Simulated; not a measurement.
# What Mo2CO2 monolayer distorts into, part 2 of 3

Aim: this structure of Mo2CO2 monolayer is to be tested for unstable modes, and one is followed downhill.

DFT LDA, scalar-relativistic, plane waves, PAW.

So far, highest frequency on the path or at a solved wavevector (cm⁻¹): step 2 (phonons on a q mesh) 780. Also lowest frequency on the path (cm⁻¹): step 2 -158.

### Step 6. Relaxing from the distorted cell

Starting from the lowest point found, all atoms and the cell are let go, so that strain and other modes of the same symmetry can join in.

input.yaml

```yaml
crystal:
  lattice:
    - [3.0473603928, 0.0, 0.0]
    - [0.0, 5.2781830292, 0.0]
    - [0.0, 0.0, 32.6]
  atoms:
    - { symbol: C, position: [0.0, 0.0035664919, 0.3091335484] }
    - { symbol: C, position: [0.5, 0.4964335081, 0.3043633841] }
    - { symbol: Mo, position: [0.0, 0.3455765243, 0.3406421393] }
    - { symbol: Mo, position: [0.5, 0.8210901424, 0.3408498319] }
    - { symbol: Mo, position: [0.5, 0.1544234757, 0.2728547932] }
    - { symbol: Mo, position: [1.0, 0.6789098576, 0.2726471006] }
    - { symbol: O, position: [0.5, 0.1682214929, 0.3725077349] }
    - { symbol: O, position: [1.0, 0.6651118404, 0.3759218282] }
    - { symbol: O, position: [0.0, 0.3317785071, 0.2409891976] }
    - { symbol: O, position: [0.5, 0.8348881596, 0.2375751044] }
  periodic: [true, true, false]
kpoints:
  mp_grid: { grid: [12, 8, 1] }
hamiltonian:
  xc: lda
scf:
  occupations: { method: methfessel_paxton, width: 0.15 }
output:
  forces: true
  stress: true
  eigenvalues: true
  write_density: true
  write_potential: true
  elf: true
  volumetric_format: npy
relax:
  adjacent_minimum: "off"
  f_tol: 0.002
  max_steps: 120
  cell: { stress_2d_tol: 0.005 }
```

Started as:

```console
$ dft run input.yaml --threads 8 --pin off --max-ram 14336MiB --backend cpu --events-out ev --progress --plain --runs-dir out
```

Numbers of over 12 decimals in the logs are rounded to 6 here.

What it wrote:

```text
[...]
Crystal: 10 atoms, lattice volume = 524.356 Å³
Basis set: ecut = 420 eV, 10235 PW (Γ)
Bands: 54, of which v1, the nominal top of the filled ones, is band 44 counted from 1 (43 counted from 0)
Symmetry: 4 space group operations
[...]
k-points: 35 of 96
[...]
SCF iter   1: F=—  HF=-22077.888895 eV  |F-HF|=—  |Δ(HF+E_count)|=         —  Δρ=5.84e-3  dr2=1.21e-1  ethr=1.77e-3  ⟨swp⟩=11.9  Hψ=13239  notcnv=0
[...]
SCF iter   9: F=-22077.860754 eV  HF=-22077.860754 eV  |F-HF|=1.24e-10  |Δ(HF+E_count)|=   4.23e-9  S|Δr|=    0.00e0  Δρ=1.89e-7  dr2=9.97e-11  ethr=1.34e-12  ⟨swp⟩=11.9  Hψ=16997  notcnv=0
SCF 1 converged in 9 iterations: F = -22077.860754 eV  dr2 = 9.97e-11
[...]
relax step   1: F+E_penalty+E_count = -22077.86075448 eV  Δ(F+E_penalty+E_count) = +0.000e0 eV  max|allowed force component| = 2.426e-1 eV/Å  Δτ_max = 0.0000 Å  P = -0.696 N/m  Ω = 524.356 Å³  fix = [c, alpha, beta]  reactions: c +0.000 N/m; alpha +0.000 N/m/rad  (9 SCF iters, dr2 threshold 1.00e-7 eV, accepted)
Crystal: 10 atoms, lattice volume = 518.818 Å³
Basis set: ecut = 420 eV, 10115 PW (Γ)
[...]
iter 1 solved again at ethr=1.61e-5 eV; its pass at ethr=3.10e-3 eV (dr2=1.42e-2 eV) is discarded
[...]
SCF iter   6: F=-22077.875294 eV  HF=-22077.875294 eV  |F-HF|=1.15e-7  |Δ(HF+E_count)|=   8.56e-7  S|Δr|=    0.00e0  Δρ=4.56e-6  dr2=1.04e-7  ethr=9.39e-10  ⟨swp⟩=15.5  Hψ=22924  notcnv=0
SCF 2 converged in 6 iterations: F = -22077.875294 eV  dr2 = 1.04e-7
relax step   2: F+E_penalty+E_count = -22077.87529421 eV  Δ(F+E_penalty+E_count) = -1.454e-2 eV  max|allowed force component| = 1.959e-1 eV/Å  Δτ_max = 0.0327 Å  P = +0.285 N/m  Ω = 518.818 Å³  energy of the carried Pulay correction = +5.080e-3 eV  fix = [c, alpha, beta]  reactions: c +0.000 N/m; alpha +0.000 N/m/rad  (6 SCF iters, dr2 threshold 1.00e-6 eV, accepted)
Crystal: 10 atoms, lattice volume = 520.071 Å³
Basis set: ecut = 420 eV, 10139 PW (Γ)
[...]
SCF iter   5: F=-22077.881896 eV  HF=-22077.881896 eV  |F-HF|=6.81e-8  |Δ(HF+E_count)|=   1.97e-7  S|Δr|=    0.00e0  Δρ=6.16e-6  dr2=9.12e-8  ethr=1.14e-9  ⟨swp⟩=24.6  Hψ=26623  notcnv=0
SCF 3 converged in 5 iterations: F = -22077.881896 eV  dr2 = 9.12e-8
  Residual-converged pass: ⟨swp⟩=1.1  Hψ=2033  notcnv=0  max |occ|·‖R‖ = 7.1e-9 eV (tolerance 1.0e-8 eV)  dr2=9.12e-8  dr2_onsite=5.24e-9  max |Δocc| = 6.7e-11
relax step   3: F+E_penalty+E_count = -22077.88189574 eV  Δ(F+E_penalty+E_count) = -6.602e-3 eV  max|allowed force component| = 1.365e-1 eV/Å  Δτ_max = 0.0146 Å  P = +0.078 N/m  Ω = 520.071 Å³  energy of the carried Pulay correction = +3.926e-3 eV  fix = [c, alpha, beta]  reactions: c -0.000 N/m; alpha +0.000 N/m/rad  (5 SCF iters, dr2 threshold 1.00e-6 eV, accepted)
[... from here on, the SCF cycles and remarks between the steps are left out ...]
relax step   4: F+E_penalty+E_count = -22077.89266964 eV  Δ(F+E_penalty+E_count) = -1.077e-2 eV  max|allowed force component| = 1.006e-1 eV/Å  Δτ_max = 0.0229 Å  P = -0.375 N/m  Ω = 519.713 Å³  energy of the carried Pulay correction = +4.256e-3 eV  fix = [c, alpha, beta]  reactions: c -0.000 N/m; alpha -0.000 N/m/rad  (5 SCF iters, dr2 threshold 1.00e-6 eV, accepted)
relax step   5: F+E_penalty+E_count = -22077.90441156 eV  Δ(F+E_penalty+E_count) = -1.174e-2 eV  max|allowed force component| = 1.608e-1 eV/Å  Δτ_max = 0.0432 Å  P = -0.646 N/m  Ω = 516.600 Å³  energy of the carried Pulay correction = +7.130e-3 eV  fix = [c, alpha, beta]  reactions: c +0.000 N/m; alpha +0.000 N/m/rad  (7 SCF iters, dr2 threshold 6.32e-7 eV, accepted)
relax step   6: F+E_penalty+E_count = -22077.91448730 eV  Δ(F+E_penalty+E_count) = -1.008e-2 eV  max|allowed force component| = 1.257e-1 eV/Å  Δτ_max = 0.0216 Å  P = -0.492 N/m  Ω = 513.863 Å³  energy of the carried Pulay correction = +9.672e-3 eV  fix = [c, alpha, beta]  reactions: c +0.000 N/m; alpha -0.000 N/m/rad  (5 SCF iters, dr2 threshold 1.00e-6 eV, accepted)
relax step   7: F+E_penalty+E_count = -22077.86381752 eV  Δ(F+E_penalty+E_count) = +5.067e-2 eV  max|allowed force component| = 9.379e-1 eV/Å  Δτ_max = 0.1950 Å  P = +1.194 N/m  Ω = 491.776 Å³  energy of the carried Pulay correction = +3.068e-2 eV  fix = [c, alpha, beta]  (7 SCF iters, dr2 threshold 9.88e-7 eV, rejected (line search))
relax step   8: F+E_penalty+E_count = -22077.67715146 eV  Δ(F+E_penalty+E_count) = +2.373e-1 eV  max|allowed force component| = 8.018e-1 eV/Å  Δτ_max = 0.0973 Å  P = +6.578 N/m  Ω = 498.235 Å³  energy of the carried Pulay correction = +2.445e-2 eV  fix = [c, alpha, beta]  (15 SCF iters, rejected (line search))
relax step   9: F+E_penalty+E_count = -22077.93745476 eV  Δ(F+E_penalty+E_count) = -2.297e-2 eV  max|allowed force component| = 1.182e-1 eV/Å  Δτ_max = 0.0486 Å  P = -0.624 N/m  Ω = 508.814 Å³  energy of the carried Pulay correction = +1.440e-2 eV  fix = [c, alpha, beta]  reactions: c +0.000 N/m; alpha -0.000 N/m/rad  (14 SCF iters, accepted)
relax step  10: F+E_penalty+E_count = -22077.99244005 eV  Δ(F+E_penalty+E_count) = -5.499e-2 eV  max|allowed force component| = 3.416e-1 eV/Å  Δτ_max = 0.0968 Å  P = -0.849 N/m  Ω = 498.442 Å³  energy of the carried Pulay correction = +2.425e-2 eV  fix = [c, alpha, beta]  reactions: c +0.000 N/m; alpha -0.000 N/m/rad  (7 SCF iters, dr2 threshold 8.73e-7 eV, accepted)
relax step  11: F+E_penalty+E_count = -22078.00233285 eV  Δ(F+E_penalty+E_count) = -9.893e-3 eV  max|allowed force component| = 6.669e-1 eV/Å  Δτ_max = 0.1450 Å  P = +1.030 N/m  Ω = 484.000 Å³  energy of the carried Pulay correction = +3.830e-2 eV  fix = [c, alpha, beta]  (6 SCF iters, dr2 threshold 1.00e-6 eV, rejected (line search))
relax step  12: F+E_penalty+E_count = -22078.06616478 eV  Δ(F+E_penalty+E_count) = -7.372e-2 eV  max|allowed force component| = 4.092e-1 eV/Å  Δτ_max = 0.0725 Å  P = -0.291 N/m  Ω = 491.584 Å³  energy of the carried Pulay correction = +3.087e-2 eV  fix = [c, alpha, beta]  reactions: c +0.000 N/m; alpha -0.000 N/m/rad  (11 SCF iters, accepted)
relax step  13: F+E_penalty+E_count = -22078.11765031 eV  Δ(F+E_penalty+E_count) = -5.149e-2 eV  max|allowed force component| = 3.306e-1 eV/Å  Δτ_max = 0.0732 Å  P = +0.477 N/m  Ω = 485.845 Å³  energy of the carried Pulay correction = +3.648e-2 eV  fix = [c, alpha, beta]  reactions: c -0.000 N/m; alpha -0.000 N/m/rad  (7 SCF iters, dr2 threshold 1.00e-6 eV, accepted)
[...]
relax step  17: F+E_penalty+E_count = -22078.13399352 eV  Δ(F+E_penalty+E_count) = +2.208e-5 eV  max|allowed force component| = 1.473e-2 eV/Å  Δτ_max = 0.0049 Å  P = -0.010 N/m  Ω = 487.421 Å³  energy of the carried Pulay correction = +3.494e-2 eV  fix = [c, alpha, beta]  reactions: c -0.000 N/m; alpha +0.000 N/m/rad  (5 SCF iters, dr2 threshold 2.24e-7 eV, accepted)
relax step  18: F+E_penalty+E_count = -22078.13404432 eV  Δ(F+E_penalty+E_count) = -5.079e-5 eV  max|allowed force component| = 9.076e-3 eV/Å  Δτ_max = 0.0012 Å  P = -0.016 N/m  Ω = 487.422 Å³  energy of the carried Pulay correction = +3.493e-2 eV  fix = [c, alpha, beta]  reactions: c -0.000 N/m; alpha -0.000 N/m/rad  (5 SCF iters, dr2 threshold 1.58e-8 eV, accepted)
relax step  19: F+E_penalty+E_count = -22078.13409755 eV  Δ(F+E_penalty+E_count) = -5.323e-5 eV  max|allowed force component| = 1.982e-3 eV/Å  Δτ_max = 0.0006 Å  P = +0.003 N/m  Ω = 487.377 Å³  energy of the carried Pulay correction = +3.498e-2 eV  fix = [c, alpha, beta]  reactions: c -0.000 N/m; alpha +0.000 N/m/rad  (5 SCF iters, dr2 threshold 5.15e-9 eV, accepted)
relax step  20: F+E_penalty+E_count = -22078.11088104 eV  Δ(F+E_penalty+E_count) = +2.322e-2 eV  max|allowed force component| = 1.538e-3 eV/Å  Δτ_max = 0.0000 Å  P = -0.306 N/m  Ω = 487.377 Å³  fix = [c, alpha, beta]  reactions: c -0.000 N/m; alpha -0.000 N/m/rad  stress off target by 3.26e-1 N/m on what of the cell is left free  SCF on the basis re-selected at this cell (its energy is not comparable with the rows above)  (10 SCF iters)
relax step  21: F+E_penalty+E_count = -22078.11199877 eV  Δ(F+E_penalty+E_count) = -1.118e-3 eV  max|allowed force component| = 1.341e-2 eV/Å  Δτ_max = 0.0035 Å  P = +0.075 N/m  Ω = 486.423 Å³  energy of the carried Pulay correction = +9.295e-4 eV  fix = [c, alpha, beta]  reactions: c +0.000 N/m; alpha +0.000 N/m/rad  (5 SCF iters, dr2 threshold 1.26e-7 eV, accepted)
relax step  22: F+E_penalty+E_count = -22078.11183971 eV  Δ(F+E_penalty+E_count) = +1.591e-4 eV  max|allowed force component| = 2.212e-3 eV/Å  Δτ_max = 0.0011 Å  P = +0.002 N/m  Ω = 486.621 Å³  energy of the carried Pulay correction = +7.372e-4 eV  fix = [c, alpha, beta]  reactions: c -0.000 N/m; alpha +0.000 N/m/rad  (5 SCF iters, dr2 threshold 1.12e-8 eV, accepted)
relax step  23: F+E_penalty+E_count = -22078.11183267 eV  Δ(F+E_penalty+E_count) = +7.034e-6 eV  max|allowed force component| = 5.497e-4 eV/Å  Δτ_max = 0.0003 Å  P = -0.003 N/m  Ω = 486.629 Å³  energy of the carried Pulay correction = +7.294e-4 eV  fix = [c, alpha, beta]  reactions: c -0.000 N/m; alpha -0.000 N/m/rad  (5 SCF iters, dr2 threshold 3.06e-10 eV, accepted)
relax step  24: F+E_penalty+E_count = -22078.11183750 eV  Δ(F+E_penalty+E_count) = -4.828e-6 eV  max|allowed force component| = 3.705e-4 eV/Å  Δτ_max = 0.0000 Å  P = -0.001 N/m  Ω = 486.624 Å³  energy of the carried Pulay correction = +7.342e-4 eV  fix = [c, alpha, beta]  reactions: c +0.000 N/m; alpha -0.000 N/m/rad  (5 SCF iters, dr2 threshold 5.56e-11 eV, accepted)
relax step  25: F+E_penalty+E_count = -22078.11113355 eV  Δ(F+E_penalty+E_count) = +7.039e-4 eV  max|allowed force component| = 3.830e-4 eV/Å  Δτ_max = 0.0000 Å  P = -0.007 N/m  Ω = 486.624 Å³  fix = [c, alpha, beta]  reactions: c +0.000 N/m; alpha -0.000 N/m/rad  stress off target by 8.16e-3 N/m on what of the cell is left free  SCF on the basis re-selected at this cell (its energy is not comparable with the rows above)  (8 SCF iters)
relax step  26: F+E_penalty+E_count = -22078.11115051 eV  Δ(F+E_penalty+E_count) = -1.696e-5 eV  max|allowed force component| = 2.474e-4 eV/Å  Δτ_max = 0.0000 Å  P = +0.000 N/m  Ω = 486.607 Å³  energy of the carried Pulay correction = +1.680e-5 eV  fix = [c, alpha, beta]  reactions: c -0.000 N/m; alpha +0.000 N/m/rad  (5 SCF iters, dr2 threshold 7.91e-11 eV, accepted)
[...]
SCF iter   9: F=-22078.111143 eV  HF=-22078.111143 eV  |F-HF|=4.07e-10  |Δ(HF+E_count)|=  5.46e-11  S|Δr|=    0.00e0  Δρ=3.77e-9  dr2=6.91e-14  ethr=1.00e-12  ⟨swp⟩=12.0  Hψ=11672  notcnv=0
SCF 27 converged in 9 iterations: F = -22078.111143 eV  dr2 = 6.91e-14
relax step  27: F+E_penalty+E_count = -22078.11114278 eV  Δ(F+E_penalty+E_count) = +7.735e-6 eV  max|allowed force component| = 2.473e-4 eV/Å  Δτ_max = 0.0000 Å  P = +0.000 N/m  Ω = 486.607 Å³  fix = [c, alpha, beta]  reactions: c +0.000 N/m; alpha +0.000 N/m/rad  stress off target by 7.44e-4 N/m on what of the cell is left free  SCF on the basis re-selected at this cell (its energy is not comparable with the rows above)  (9 SCF iters)
[...]
WARN: The output density's exchange-correlation potential varies sharply where the density is thin. Do not read a vacuum level from v_tot or v_xc, or from such a field of the output density. On a cell that repeats whose density bears no net charge and no dipole along the vacuum's axis use v_es (v_loc + v_h of the components); under efield.dipole_correction with no amplitude use v_es + v_field, which holds any externa [...]
SCF converged after 9 iterations
[...]
Free energy (F): -22078.111143 eV
[...]
Internal energy: -22078.116161 eV  (E = F + TS)
E sigma→0 (E₀):  -22078.112397 eV
Entropy (-TS):   0.005018 eV (0.502 meV/atom)
Fermi energy:    -7.115832 eV
[...]
--- Forces (eV/Å), atoms counted from 1 ---
  atom   1  C      0.00000000    -0.00002253     0.00001710
  atom   2  C      0.00000000     0.00002253    -0.00001710
  atom   3  Mo     0.00000000    -0.00024725    -0.00000627
  atom   4  Mo     0.00000000    -0.00018709     0.00010953
  atom   5  Mo     0.00000000     0.00024725     0.00000627
  atom   6  Mo     0.00000000     0.00018709    -0.00010953
  atom   7  O      0.00000000     0.00018015     0.00007065
  atom   8  O      0.00000000     0.00015845    -0.00002766
  atom   9  O      0.00000000    -0.00018015    -0.00007065
  atom  10  O      0.00000000    -0.00015845     0.00002766
  max |Σ_I F_I| component: 5.42e-20 eV/Å
--- 2D stress c σ (N/m, compression-positive) ---
       -0.000419       0.000000       0.000000
        0.000000       0.000744      -0.000000
        0.000000      -0.000000       0.000000
  P = ½ c Tr σ = 0.0002 N/m
--- Band table (eV; the first three rows and the last of 35) ---
  k-point 0: bands = [... 40 lower, -8.4434, -8.1331, -7.7221, -7.3695, -7.0327, -6.5796, -5.8748, -5.5738, ... 6 higher]
  k-point 1: bands = [... 40 lower, -8.5542, -7.9893, -7.7239, -7.3710, -6.9570, -6.6589, -5.9878, -5.7855, ... 6 higher]
  k-point 2: bands = [... 40 lower, -8.6900, -7.9343, -7.7482, -7.3465, -6.8807, -6.7476, -6.4572, -5.6402, ... 6 higher]
  k-point 34: bands = [... 40 lower, -8.6704, -8.6704, -7.5031, -7.5031, -5.5035, -5.5035, -5.0356, -5.0356, ... 6 higher]
--- Relaxed structure (24 steps of the walk, 21 accepted, 3 SCFs on fresh bases) ---
  F+E_penalty+E_count = -22078.11114278 eV   max|allowed force component| = 2.473e-4 eV/Å   (the final SCF, on the basis selected at the relaxed cell)
  cell:  # Å, volume = 486.6066 Å³
    - [2.957386, 0.0, 0.0]
    - [0.0, 5.047222, 0]
    - [0.0, 0, 32.6]
  atoms:
    - { symbol: C, position: [0, 0.00404604, 0.309917] }
    - { symbol: C, position: [0.5, 0.495954, 0.303580] }
    - { symbol: Mo, position: [0, 0.390689, 0.344597] }
    - { symbol: Mo, position: [0.5, 0.818227, 0.347897] }
    - { symbol: Mo, position: [0.5, 0.109311, 0.268900] }
    - { symbol: Mo, position: [1.0, 0.681773, 0.265600] }
    - { symbol: O, position: [0.5, 0.187501, 0.374762] }
    - { symbol: O, position: [1.0, 0.703588, 0.385981] }
    - { symbol: O, position: [0, 0.312499, 0.238734] }
    - { symbol: O, position: [0.5, 0.796412, 0.227516] }
```

Wall time 5.9 min (8 threads of Arm Neoverse V2, shared host); peak memory 1.9 GiB; 46 min of CPU time.

The steps of the relaxation (22 of 27):

```
step  energy less that of the first step (eV)  largest force component (eV/Å)  volume (Å³)
   1                                   0.0000                          0.2426       524.36
   2                                  -0.0145                          0.1959       518.82
   3                                  -0.0211                          0.1365       520.07
   5                                  -0.0437                          0.1608       516.60
   6                                  -0.0537                          0.1257       513.86
   7                                  -0.0031                          0.9379       491.78
   8                                   0.1836                          0.8018       498.23
  10                                  -0.1317                          0.3416       498.44
  11                                  -0.1416                          0.6669       484.00
  12                                  -0.2054                          0.4092       491.58
  13                                  -0.2569                          0.3306       485.85
  15                                  -0.2688                          0.1312       488.65
  16                                  -0.2733                          0.0510       486.76
  17                                  -0.2732                          0.0147       487.42
  18                                  -0.2733                          0.0091       487.42
 20*                                  -0.2501                          0.0015       487.38
  21                                  -0.2512                          0.0134       486.42
  22                                  -0.2511                          0.0022       486.62
  23                                  -0.2511                          0.0006       486.63
 25*                                  -0.2504                          0.0004       486.62
  26                                  -0.2504                          0.0002       486.61
 27*                                  -0.2504                          0.0002       486.61
```

Relaxation steps marked * repeat the geometry before them on a plane-wave basis chosen anew for their cell, so energy and pressure can jump there. Other such steps can lie between the rows shown. Relaxation steps 7, 8, 11 were tried and not accepted.

The run keeps the 4 symmetry operations that it works with, so distortions that break them were not tested.

```
cell as run  before  after  change
      a (Å)   3.047  2.957  -3.0 %
      b (Å)   5.278  5.047  -4.4 %
```

The atoms that moved most (Å, along periodic axes as changes of fractional coordinates times the final cell, across vacuum about the mean position):

```
atom     dx      dy      dz  length
  O8  0.000   0.194   0.328   0.381
 O10  0.000  -0.194  -0.328   0.381
 Mo5  0.000  -0.228  -0.129   0.262
 Mo3  0.000   0.228   0.129   0.262
 Mo4  0.000  -0.014   0.230   0.230
 Mo6  0.000   0.014  -0.230   0.230
  O9  0.000  -0.097  -0.074   0.122
  O7  0.000   0.097   0.074   0.122
```

Final coordinates:

```xyz
10
Lattice="2.9574 0.0000 0.0000 0.0000 5.0472 0.0000 0.0000 0.0000 32.6000" Properties=species:S:1:pos:R:3
C     0.0000    0.0204   10.1033
C     1.4787    2.5032    9.8967
Mo    0.0000    1.9719   11.2339
Mo    1.4787    4.1298   11.3414
Mo    1.4787    0.5517    8.7661
Mo    2.9574    3.4411    8.6586
O     1.4787    0.9464   12.2173
O     2.9574    3.5512   12.5830
O     0.0000    1.5773    7.7827
O     1.4787    4.0197    7.4170
```

This step gave:

- area per atom: 1.493 Å²

[end of part 2 of 3]

[Logs are printed without paths, hosts, clocks, repeated set-up lines and the standing remarks that a program may print on its own settings, such as how far it seeks lower states.]

[Hosts, paths, dates, database ids (printed as entryN), source tags and the programs' standing remarks are cut or masked in the printed files.]
